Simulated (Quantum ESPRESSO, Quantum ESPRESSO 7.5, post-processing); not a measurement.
**1T-SnSe2, 1 layer, stepped through biaxial strain**

What law, if any, do the results for 1T-SnSe2, 1 layer follow against biaxial strain?

Method: plane-wave DFT, PBE, GBRV ultrasoft pseudopotentials, in Quantum ESPRESSO 7.5.

This is a report of a sequence of runs, with most program output left out.

**1. The starting structure**

The cell holds 3 atoms: 2 Se and 1 Sn. Its edges and angles: a = 3.870 Å, b = 3.870 Å, c = 17.110 Å, α = 90.0°, β = 90.0°, γ = 120.0°. It derives from SnSe2. Vacuum lies along c.

Set-up: Cell and atoms are first relaxed; each strained cell is then held and the atoms relax in it. A periodic run with 15 Å of vacuum in the starting cell gives the vacuum levels, and bands follow along a path.

Members -2, -1, 0, 1 and 2 took the same steps and show in the table alone.

**2. Relaxing cell and ions of the reference**

What the set-up leaves free in this member is relaxed.

Contents of ref.relax.in:

```
&control
  prefix = 'ref.relax'
  outdir = './out'
  pseudo_dir = './pseudo'
  nstep = 80
  forc_conv_thr = 0.0004
  calculation = 'vc-relax'
  etot_conv_thr = 1e-06
/
&system
  ibrav = 0
  nat = 3
  ntyp = 2
  ecutwfc = 50
  ecutrho = 250
  occupations = 'smearing'
  smearing = 'fd'
  degauss = 0.004
/
&electrons
  conv_thr = 1e-09
  mixing_beta = 0.4
  electron_maxstep = 120
  mixing_mode = 'plain'
/
&ions
/
&cell
  cell_dofree = '2Dxy'
  press_conv_thr = 0.3
/
ATOMIC_SPECIES
  Se  78.9710  se_pbe_v1.uspp.F.UPF
  Sn  118.7100  sn_pbe_v1.4.uspp.F.UPF
CELL_PARAMETERS angstrom
  3.87000000000000 0.00000000000000 0.00000000000000
  -1.93500000000000 3.35151831264578 0.00000000000000
  0.00000000000000 0.00000000000000 17.11048904285239
ATOMIC_POSITIONS crystal
  Se  0.666666666700 0.333333333300 0.438327623554
  Sn  0.000000000000 0.000000000000 0.500000000000
  Se  0.333333333300 0.666666666700 0.561672376446
K_POINTS automatic
  12 12 1 0 0 0
```

Launch:

```sh
> OMP_NUM_THREADS=1 mpirun -n 4 pw.x -nk 4 -in ref.relax.in > ref.relax.out
```

It took 5.3 min on 4 MPI ranks of Arm Neoverse V1, shared host; peak memory 0.73 GiB; 21 min of CPU time.

The steps of the relaxation:

```tsv
step	energy less that of the first step (eV)	largest force (eV/Å)	volume (Å³)
1	0.0000	5.2771	221.93
2	-1.3713	3.5729	230.23
3	-2.2067	2.1618	237.32
4	-2.6543	0.6894	244.05
5	-2.7011	0.2755	244.63
6	-2.7275	0.0566	243.23
7	-2.7654	0.1457	239.53
8	-2.8138	0.3041	233.22
9	-2.8628	0.3496	223.92
10	-2.8820	0.1600	218.34
11	-2.8848	0.0199	218.56
12	-2.8849	0.0002	218.92
13	-2.8849	0.0002	218.92
14	-2.8796	0.0001	218.92
```

```tsv
cell as run	before	after	change
a (Å)	3.870	3.844	-0.7 %
b (Å)	3.870	3.844	-0.7 %
```

The atoms that moved most (Å, along periodic axes as changes of fractional coordinates times the final cell, across vacuum about the mean position):

```tsv
atom	dx	dy	dz	length
Se3	0.000	0.000	0.548	0.548
Se1	0.000	0.000	-0.548	0.548
```

The relaxed structure:

```cif
data_structure
_symmetry_space_group_name_H-M 'P 1'
_symmetry_Int_Tables_number 1
_cell_length_a 3.8437
_cell_length_b 3.8437
_cell_length_c 17.1105
_cell_angle_alpha 90.000
_cell_angle_beta 90.000
_cell_angle_gamma 120.000
_cell_volume 218.92
loop_
_atom_site_label
_atom_site_type_symbol
_atom_site_fract_x
_atom_site_fract_y
_atom_site_fract_z
_atom_site_occupancy
Se1 Se 0.66667 0.33333 0.40628 1
Sn2 Sn 0.00000 0.00000 0.50000 1
Se3 Se 0.33333 0.66667 0.59372 1
```

 The last row is no step: it is a fresh SCF in the final cell with a new plane-wave basis, +5 meV from the row before.

This step gave:

```
free energy  : -3354.1213 eV
Fermi energy : -1.157 eV
```

**3. Relaxing the ions, -4 %**

Contents of m0.relax.in:

```
&control
  prefix = 'm0.relax'
  outdir = './out'
  pseudo_dir = './pseudo'
  nstep = 40
  forc_conv_thr = 0.0003
  calculation = 'relax'
  tstress = .true.
/
&system
  ibrav = 0
  nat = 3
  ntyp = 2
  ecutwfc = 50
  ecutrho = 250
  occupations = 'smearing'
  smearing = 'fd'
  degauss = 0.002
/
&electrons
  conv_thr = 1e-09
  mixing_beta = 0.4
  electron_maxstep = 120
  mixing_mode = 'plain'
/
&ions
/
ATOMIC_SPECIES
  Se  78.9710  se_pbe_v1.uspp.F.UPF
  Sn  118.7100  sn_pbe_v1.4.uspp.F.UPF
CELL_PARAMETERS angstrom
  3.68993700288000 0.00000000000000 0.00000000000000
  -1.84496850144000 3.19557918240000 0.00000000000000
  0.00000000000000 0.00000000000000 17.11048904300000
ATOMIC_POSITIONS crystal
  Se  0.666666666700 0.333333333300 0.406276276500
  Sn  0.000000000000 0.000000000000 0.500000000000
  Se  0.333333333300 0.666666666700 0.593723723500
K_POINTS automatic
  12 12 1 0 0 0
```

Launch:

```sh
> OMP_NUM_THREADS=1 mpirun -n 4 pw.x -nk 4 -in m0.relax.in > m0.relax.out
```

The job ended after 93 s (4 MPI ranks; peak memory 0.65 GiB; 6.2 min of CPU time).

The steps of the relaxation:

```tsv
step	energy less that of the first step (eV)	largest force (eV/Å)
1	0.0000	0.5385
2	-0.0105	0.4117
3	-0.0189	0.2750
4	-0.0253	0.0753
5	-0.0258	0.0017
```

The atoms that moved most (Å):

```tsv
atom	dx	dy	dz	length
Se1	0.000	0.000	-0.048	0.048
Se3	0.000	0.000	0.048	0.048
```

Final coordinates:

```xyz
3
Lattice="3.6899 0.0000 0.0000 -1.8450 3.1956 0.0000 0.0000 0.0000 17.1105" Properties=species:S:1:pos:R:3
Se    1.8450    1.0652    6.9031
Sn    0.0000    0.0000    8.5552
Se    0.0000    2.1304   10.2074
```

The relaxation lowers the energy by 9 meV an atom.

This step gave:

- free energy: -3353.9801 eV
- Fermi energy: -0.527 eV

**4. Ground state, -4 %**

The self-consistent run of this member.

Contents of m0.scf.in:

```
&control
  prefix = 'm0.scf'
  outdir = './out'
  pseudo_dir = './pseudo'
  calculation = 'scf'
  tprnfor = .true.
/
&system
  ibrav = 0
  nat = 3
  ntyp = 2
  ecutwfc = 40
  ecutrho = 200
  occupations = 'smearing'
  smearing = 'fd'
  degauss = 0.002
  nbnd = 17
/
&electrons
  conv_thr = 1e-09
  mixing_beta = 0.4
  electron_maxstep = 120
  mixing_mode = 'plain'
/
ATOMIC_SPECIES
  Se  78.9710  se_pbe_v1.uspp.F.UPF
  Sn  118.7100  sn_pbe_v1.4.uspp.F.UPF
CELL_PARAMETERS angstrom
  3.68993700288000 0.00000000000000 0.00000000000000
  -1.84496850144000 3.19557918240000 0.00000000000000
  0.00000000000000 0.00000000000000 17.11048904300000
ATOMIC_POSITIONS crystal
  Se  0.666666666700 0.333333333300 0.403444180800
  Sn  0.000000000000 0.000000000000 0.500000000000
  Se  0.333333333300 0.666666666700 0.596555819200
K_POINTS automatic
  12 12 1 0 0 0
```

Launch:

```sh
> OMP_NUM_THREADS=1 mpirun -n 4 pw.x -nk 4 -in m0.scf.in > m0.scf.out
```

The job ended after 19 s (4 MPI ranks; peak memory 0.37 GiB).

This step gave:

| Property | Result |
| --- | --- |
| free energy | -3353.8922 eV |
| Fermi energy | -0.5268 eV |
| valence top, on the run's zero | -0.8104 eV |
| conduction bottom, on the run's zero | -0.2672 eV |
| gap by band count | 0.5433 eV |

**5. Electrostatic potential, -4 %**

plot_num = 11 writes the bare and Hartree potential, from which vacuum levels or, in a crystal, the mean potential are read.

Contents of m0.pot.in:

```
&inputpp
  prefix = 'm0.scf'
  outdir = './out'
  filplot = 'm0.pot.dat'
  plot_num = 11
/
```

Launch:

```sh
> OMP_NUM_THREADS=1 mpirun -n 4 pp.x -in m0.pot.in > m0.pot.out
```

It took 0.98 s on 4 MPI ranks; peak memory 0.09 GiB.

This step gave:

* slope of the potential above: 7.25e-5 eV/Å
* upper vacuum line continued to the top atoms, over the valence top: 5.544 eV
* slope of the potential below: -3.41e-5 eV/Å
* lower vacuum line continued to the bottom atoms, over the valence top: 5.544 eV
* vacuum level at the upper face over the valence top of the mesh: 5.544 eV
* vacuum level at the lower face over the valence top of the mesh: 5.544 eV

Electrostatic potential energy of an electron; zero at the highest filled level of the SCF mesh. The potential energy, planar mean by z:

z (Å), potential energy, planar mean (eV) and a bar from the least value:
```
      0.0        5.5 ##############################
      0.5        5.5 ##############################
      1.0        5.5 ##############################
      1.5        5.5 ##############################
      2.0        5.5 ##############################
      2.5        5.5 ##############################
      3.0        5.5 ##############################
      3.5        5.5 ##############################
      4.0        5.5 ##############################
      4.5        5.5 ##############################
      5.0        5.4 ##############################
      5.5        4.9 #############################
      6.0        2.6 #########################
      6.5       -6.1 ###########
      7.0      -11.6 #
      7.5       -5.0 ############
      8.0       -7.2 #########
      8.5      -12.5 
      9.0       -8.8 ######
      9.5       -4.2 ##############
     10.0      -10.7 ###
     10.5       -8.5 #######
     11.0        1.4 #######################
     11.5        4.6 ############################
     12.0        5.3 ##############################
     12.5        5.5 ##############################
     13.0        5.5 ##############################
     13.5        5.5 ##############################
     14.0        5.5 ##############################
     14.5        5.5 ##############################
     15.0        5.5 ##############################
     15.5        5.5 ##############################
     16.0        5.5 ##############################
     16.5        5.5 ##############################
```

**6. Band structure, -4 %**

Bands along a path place the edges.

m0.bands.in is the input of step 4 with these lines changed:

```diff
@@ -1,7 +1,6 @@
 &control
-  prefix = 'm0.scf'
+  prefix = 'm0.bands'
   outdir = './out'
   pseudo_dir = './pseudo'
-  calculation = 'scf'
-  tprnfor = .true.
+  calculation = 'bands'
 /
@@ -16,6 +15,6 @@
   degauss = 0.002
-  nbnd = 17
+  nbnd = 19
 /
 &electrons
-  conv_thr = 1e-09
+  conv_thr = 1e-07
   mixing_beta = 0.4
@@ -35,3 +34,7 @@
   Se  0.333333333300 0.666666666700 0.596555819200
-K_POINTS automatic
-  12 12 1 0 0 0
+K_POINTS crystal_b
+4
+  0.0000000000 0.0000000000 0.0000000000 12
+  0.5000000000 0.0000000000 0.0000000000 12
+  0.3333333333 0.3333333333 0.0000000000 12
+  0.0000000000 0.0000000000 0.0000000000 1
```

Launch:

```sh
> cp -r out/m0.scf.save out/m0.bands.save
> cp out/m0.scf.xml out/m0.bands.xml
> OMP_NUM_THREADS=1 mpirun -n 4 pw.x -nk 4 -in m0.bands.in > m0.bands.out
```

Wall time 31 s (4 MPI ranks); peak memory 0.31 GiB.

Band numbers count within the set of bands kept for display. The electronic bands at the labelled points (eV, zero at the highest filled level of the SCF mesh; v1 is the highest filled band, c1 the lowest empty one):

```tsv
point	v4	v3	v2	v1	c1	c2	c3	c4
Γ	-0.42	-0.42	-0.04	-0.04	1.72	3.35	4.77	4.77
halfway	-2.32	-1.58	-1.41	-0.20	1.79	3.95	5.29	5.54
M	-2.90	-2.29	-1.26	-0.52	0.54	3.89	4.71	5.14
halfway	-3.35	-3.06	-1.28	-1.21	1.28	4.57	4.83	5.53
K	-4.10	-3.79	-1.36	-1.36	1.42	4.66	4.66	6.37
halfway	-3.17	-1.86	-1.24	-0.85	2.16	4.54	4.72	5.64
Γ	-0.42	-0.42	-0.04	-0.04	1.72	3.35	4.77	4.77
```

Along this path the valence top lies near Γ and the conduction bottom at M.

**7. Relaxation with pw.x, -3 %**

Contents of m1.relax.in:

```
&control
  prefix = 'm1.relax'
  outdir = './out'
  pseudo_dir = './pseudo'
  nstep = 40
  forc_conv_thr = 0.0003
  calculation = 'relax'
  tstress = .true.
/
&system
  ibrav = 0
  nat = 3
  ntyp = 2
  ecutwfc = 50
  ecutrho = 250
  occupations = 'smearing'
  smearing = 'fd'
  degauss = 0.002
/
&electrons
  conv_thr = 1e-09
  mixing_beta = 0.4
  electron_maxstep = 120
  mixing_mode = 'plain'
/
&ions
/
ATOMIC_SPECIES
  Se  78.9710  se_pbe_v1.uspp.F.UPF
  Sn  118.7100  sn_pbe_v1.4.uspp.F.UPF
CELL_PARAMETERS angstrom
  3.72837384666000 0.00000000000000 0.00000000000000
  -1.86418692333000 3.22886646555000 0.00000000000000
  0.00000000000000 0.00000000000000 17.11048904300000
ATOMIC_POSITIONS crystal
  Se  0.666666666700 0.333333333300 0.406276276500
  Sn  0.000000000000 0.000000000000 0.500000000000
  Se  0.333333333300 0.666666666700 0.593723723500
K_POINTS automatic
  12 12 1 0 0 0
```

Launch:

```sh
> OMP_NUM_THREADS=1 mpirun -n 4 pw.x -nk 4 -in m1.relax.in > m1.relax.out
```

Elapsed: 91 s, on 4 MPI ranks; peak memory 0.67 GiB.

Relaxation path:

```tsv
step	energy less that of the first step (eV)	largest force (eV/Å)
1	0.0000	0.3872
2	-0.0055	0.3006
3	-0.0099	0.2066
4	-0.0135	0.0682
5	-0.0140	0.0011
```

The atoms that moved most (Å):

```tsv
atom	dx	dy	dz	length
Se1	0.000	0.000	-0.036	0.036
Se3	0.000	0.000	0.036	0.036
```

The relaxed structure:

```xyz
3
Lattice="3.7284 0.0000 0.0000 -1.8642 3.2289 0.0000 0.0000 0.0000 17.1105" Properties=species:S:1:pos:R:3
Se    1.8642    1.0763    6.9152
Sn    0.0000    0.0000    8.5552
Se    0.0000    2.1526   10.1953
```

The relaxation lowers the energy by 5 meV an atom.

Numbers from this step:

| Item | Value |
| --- | --- |
| free energy | -3354.0377 eV |
| Fermi energy | -0.7002 eV |

**8. SCF with pw.x, -3 %**

Contents of m1.scf.in:

```
&control
  prefix = 'm1.scf'
  outdir = './out'
  pseudo_dir = './pseudo'
  calculation = 'scf'
  tprnfor = .true.
/
&system
  ibrav = 0
  nat = 3
  ntyp = 2
  ecutwfc = 40
  ecutrho = 200
  occupations = 'smearing'
  smearing = 'fd'
  degauss = 0.002
  nbnd = 17
/
&electrons
  conv_thr = 1e-09
  mixing_beta = 0.4
  electron_maxstep = 120
  mixing_mode = 'plain'
/
ATOMIC_SPECIES
  Se  78.9710  se_pbe_v1.uspp.F.UPF
  Sn  118.7100  sn_pbe_v1.4.uspp.F.UPF
CELL_PARAMETERS angstrom
  3.72837384666000 0.00000000000000 0.00000000000000
  -1.86418692333000 3.22886646555000 0.00000000000000
  0.00000000000000 0.00000000000000 17.11048904300000
ATOMIC_POSITIONS crystal
  Se  0.666666666700 0.333333333300 0.404151032000
  Sn  0.000000000000 0.000000000000 0.500000000000
  Se  0.333333333300 0.666666666700 0.595848968000
K_POINTS automatic
  12 12 1 0 0 0
```

Launch:

```sh
> OMP_NUM_THREADS=1 mpirun -n 4 pw.x -nk 4 -in m1.scf.in > m1.scf.out
```

Run time: 19 s. Hardware: 4 MPI ranks; peak memory 0.37 GiB.

Numbers from this step:

* free energy: -3353.9499 eV
* Fermi energy: -0.6999 eV
* valence top, on the run's zero: -1.016 eV
* conduction bottom, on the run's zero: -0.4096 eV
* gap by band count: 0.6064 eV

**9. Relaxing the ions, 3 %**

Contents of m7.relax.in:

```
&control
  prefix = 'm7.relax'
  outdir = './out'
  pseudo_dir = './pseudo'
  nstep = 40
  forc_conv_thr = 0.0003
  calculation = 'relax'
  tstress = .true.
/
&system
  ibrav = 0
  nat = 3
  ntyp = 2
  ecutwfc = 50
  ecutrho = 250
  occupations = 'smearing'
  smearing = 'fd'
  degauss = 0.002
/
&electrons
  conv_thr = 1e-09
  mixing_beta = 0.4
  electron_maxstep = 120
  mixing_mode = 'plain'
/
&ions
/
ATOMIC_SPECIES
  Se  78.9710  se_pbe_v1.uspp.F.UPF
  Sn  118.7100  sn_pbe_v1.4.uspp.F.UPF
CELL_PARAMETERS angstrom
  3.95899490934000 0.00000000000000 0.00000000000000
  -1.97949745467000 3.42859016445000 0.00000000000000
  0.00000000000000 0.00000000000000 17.11048904300000
ATOMIC_POSITIONS crystal
  Se  0.666666666700 0.333333333300 0.406276276500
  Sn  0.000000000000 0.000000000000 0.500000000000
  Se  0.333333333300 0.666666666700 0.593723723500
K_POINTS automatic
  12 12 1 0 0 0
```

Launch:

```sh
> OMP_NUM_THREADS=1 mpirun -n 4 pw.x -nk 4 -in m7.relax.in > m7.relax.out
```

Wall time 2.2 min (4 MPI ranks); peak memory 0.74 GiB; 8.8 min of CPU time.

The steps of the relaxation:

```tsv
step	energy less that of the first step (eV)	largest force (eV/Å)
1	0.0000	0.3011
2	-0.0034	0.2521
3	-0.0065	0.1977
4	-0.0097	0.1152
5	-0.0113	0.0016
6	-0.0113	0.0000
```

The atoms that moved most (Å):

```tsv
atom	dx	dy	dz	length
Se1	0.000	0.000	0.037	0.037
Se3	0.000	0.000	-0.037	0.037
```

The relaxed structure:

```xyz
3
Lattice="3.9590 0.0000 0.0000 -1.9795 3.4286 0.0000 0.0000 0.0000 17.1105" Properties=species:S:1:pos:R:3
Se    1.9795    1.1429    6.9889
Sn    0.0000    0.0000    8.5552
Se    0.0000    2.2857   10.1216
```

The relaxation lowers the energy by 4 meV an atom.

This step gave:

| Property | Result |
| --- | --- |
| free energy | -3354.0931 eV |
| Fermi energy | -1.585 eV |

**10. Self-consistent run, 3 %**

Contents of m7.scf.in:

```
&control
  prefix = 'm7.scf'
  outdir = './out'
  pseudo_dir = './pseudo'
  calculation = 'scf'
  tprnfor = .true.
/
&system
  ibrav = 0
  nat = 3
  ntyp = 2
  ecutwfc = 40
  ecutrho = 200
  occupations = 'smearing'
  smearing = 'fd'
  degauss = 0.002
  nbnd = 17
/
&electrons
  conv_thr = 1e-09
  mixing_beta = 0.4
  electron_maxstep = 120
  mixing_mode = 'plain'
/
ATOMIC_SPECIES
  Se  78.9710  se_pbe_v1.uspp.F.UPF
  Sn  118.7100  sn_pbe_v1.4.uspp.F.UPF
CELL_PARAMETERS angstrom
  3.95899490934000 0.00000000000000 0.00000000000000
  -1.97949745467000 3.42859016445000 0.00000000000000
  0.00000000000000 0.00000000000000 17.11048904300000
ATOMIC_POSITIONS crystal
  Se  0.666666666700 0.333333333300 0.408458015700
  Sn  0.000000000000 0.000000000000 0.500000000000
  Se  0.333333333300 0.666666666700 0.591541984300
K_POINTS automatic
  12 12 1 0 0 0
```

Launch:

```sh
> OMP_NUM_THREADS=1 mpirun -n 4 pw.x -nk 4 -in m7.scf.in > m7.scf.out
```

Run time: 18 s. Hardware: 4 MPI ranks; peak memory 0.4 GiB.

Read from the output:

```
free energy                          : -3354.0053 eV
valence top, on the run's zero       : -2.028 eV
conduction bottom, on the run's zero : -1.170 eV
gap by band count                    : 0.8577 eV
```

**11. Relaxation with pw.x, 4 %**

Contents of m8.relax.in:

```
&control
  prefix = 'm8.relax'
  outdir = './out'
  pseudo_dir = './pseudo'
  nstep = 40
  forc_conv_thr = 0.0003
  calculation = 'relax'
  tstress = .true.
/
&system
  ibrav = 0
  nat = 3
  ntyp = 2
  ecutwfc = 50
  ecutrho = 250
  occupations = 'smearing'
  smearing = 'fd'
  degauss = 0.002
/
&electrons
  conv_thr = 1e-09
  mixing_beta = 0.4
  electron_maxstep = 120
  mixing_mode = 'plain'
/
&ions
/
ATOMIC_SPECIES
  Se  78.9710  se_pbe_v1.uspp.F.UPF
  Sn  118.7100  sn_pbe_v1.4.uspp.F.UPF
CELL_PARAMETERS angstrom
  3.99743175312000 0.00000000000000 0.00000000000000
  -1.99871587656000 3.46187744760000 0.00000000000000
  0.00000000000000 0.00000000000000 17.11048904300000
ATOMIC_POSITIONS crystal
  Se  0.666666666700 0.333333333300 0.406276276500
  Sn  0.000000000000 0.000000000000 0.500000000000
  Se  0.333333333300 0.666666666700 0.593723723500
K_POINTS automatic
  12 12 1 0 0 0
```

Launch:

```sh
> OMP_NUM_THREADS=1 mpirun -n 4 pw.x -nk 4 -in m8.relax.in > m8.relax.out
```

Run time: 2.3 min. Hardware: 4 MPI ranks; peak memory 0.74 GiB; 9.4 min of CPU time.

Relaxation path:

```tsv
step	energy less that of the first step (eV)	largest force (eV/Å)
1	0.0000	0.3849
2	-0.0056	0.3255
3	-0.0107	0.2596
4	-0.0162	0.1595
5	-0.0195	0.0067
6	-0.0195	0.0001
```

The atoms that moved most (Å):

```tsv
atom	dx	dy	dz	length
Se1	0.000	0.000	0.050	0.050
Se3	0.000	0.000	-0.050	0.050
```

Final coordinates:

```xyz
3
Lattice="3.9974 0.0000 0.0000 -1.9987 3.4619 0.0000 0.0000 0.0000 17.1105" Properties=species:S:1:pos:R:3
Se    1.9987    1.1540    7.0018
Sn    0.0000    0.0000    8.5552
Se    0.0000    2.3079   10.1087
```

The relaxation lowers the energy by 6 meV an atom.

This step gave:

* free energy: -3354.0632 eV
* Fermi energy: -1.708 eV

**12. Self-consistent run, 4 %**

Contents of m8.scf.in:

```
&control
  prefix = 'm8.scf'
  outdir = './out'
  pseudo_dir = './pseudo'
  calculation = 'scf'
  tprnfor = .true.
/
&system
  ibrav = 0
  nat = 3
  ntyp = 2
  ecutwfc = 40
  ecutrho = 200
  occupations = 'smearing'
  smearing = 'fd'
  degauss = 0.002
  nbnd = 17
/
&electrons
  conv_thr = 1e-09
  mixing_beta = 0.4
  electron_maxstep = 120
  mixing_mode = 'plain'
/
ATOMIC_SPECIES
  Se  78.9710  se_pbe_v1.uspp.F.UPF
  Sn  118.7100  sn_pbe_v1.4.uspp.F.UPF
CELL_PARAMETERS angstrom
  3.99743175312000 0.00000000000000 0.00000000000000
  -1.99871587656000 3.46187744760000 0.00000000000000
  0.00000000000000 0.00000000000000 17.11048904300000
ATOMIC_POSITIONS crystal
  Se  0.666666666700 0.333333333300 0.409208789900
  Sn  0.000000000000 0.000000000000 0.500000000000
  Se  0.333333333300 0.666666666700 0.590791210100
K_POINTS automatic
  12 12 1 0 0 0
```

Launch:

```sh
> OMP_NUM_THREADS=1 mpirun -n 4 pw.x -nk 4 -in m8.scf.in > m8.scf.out
```

Wall time 16 s (4 MPI ranks); peak memory 0.57 GiB.

Read from the output:

* free energy: -3353.9754 eV
* valence top, on the run's zero: -2.164 eV
* conduction bottom, on the run's zero: -1.280 eV
* gap by band count: 0.8843 eV

**13. The series side by side**

The series in one table, energies over the lowest:

```tsv
biaxial strain	energy (eV)	gap along the path (eV)	upper vacuum level over the valence top of the mesh (eV)	lower vacuum level over that top (eV)
-4 %	0.1429	0.5433	5.544	5.544
-3 %	0.0852	0.6064	5.669	5.669
-2 %	0.0431	0.6622	5.786	5.786
-1 %	0.0157	0.7087	5.896	5.896
0 %	0.0016	0.7513	5.999	5.999
1 %	0.0000	0.7907	6.084	6.084
2 %	0.0096	0.8274	6.162	6.162
3 %	0.0298	0.8576	6.235	6.235
4 %	0.0597	0.8843	6.303	6.303
```

**14. By hand**

A parabola through the energies within ±2 % has E = 61.79 eV × ε² -0.826 eV × ε; for the curvature, over A = 12.795 Å² this is 61.79 × 1/12.795 × 16.02 = 77 N/m.

**15. Summary of results**

- C11 + C12: 77 N/m
- gap along the path, at -4 % and at 4 %: 0.54, 0.88 eV
- upper vacuum level over the valence top of the mesh, at -4 % and at 4 %: 5.54, 6.30 eV
- lower vacuum level over that top, at -4 % and at 4 %: 5.54, 6.30 eV

In words: The series holds 9 members; C11 + C12: 77 N/m (PBE, GBRV ultrasoft). The energy is lowest at +0.7 % strain. From -4 % to 4 % the gap along the path rises from 0.54 to 0.88 eV. From -4 % to 4 % the upper vacuum level over the valence top of the mesh rises from 5.54 to 6.30 eV. From -4 % to 4 % the lower vacuum level over that top rises from 5.54 to 6.30 eV. Semilocal gaps are too small; the 1×1 cell can't ripple over many cells under compression as a free sheet would. No spin-orbit coupling.

[Logs are printed without paths, hosts, clocks, repeated set-up lines and the standing remarks that a program may print on its own settings, such as how far it seeks lower states.]

[Hosts, paths, dates, database ids (printed as entryN), source tags and the programs' standing remarks are cut or masked in the printed files.]

[Maps of the electrostatic potential energy from the unnamed code leave out the sawtooth potential of an applied field or a dipole correction, so their vacuum need not be flat; planar profiles and work functions include it.]
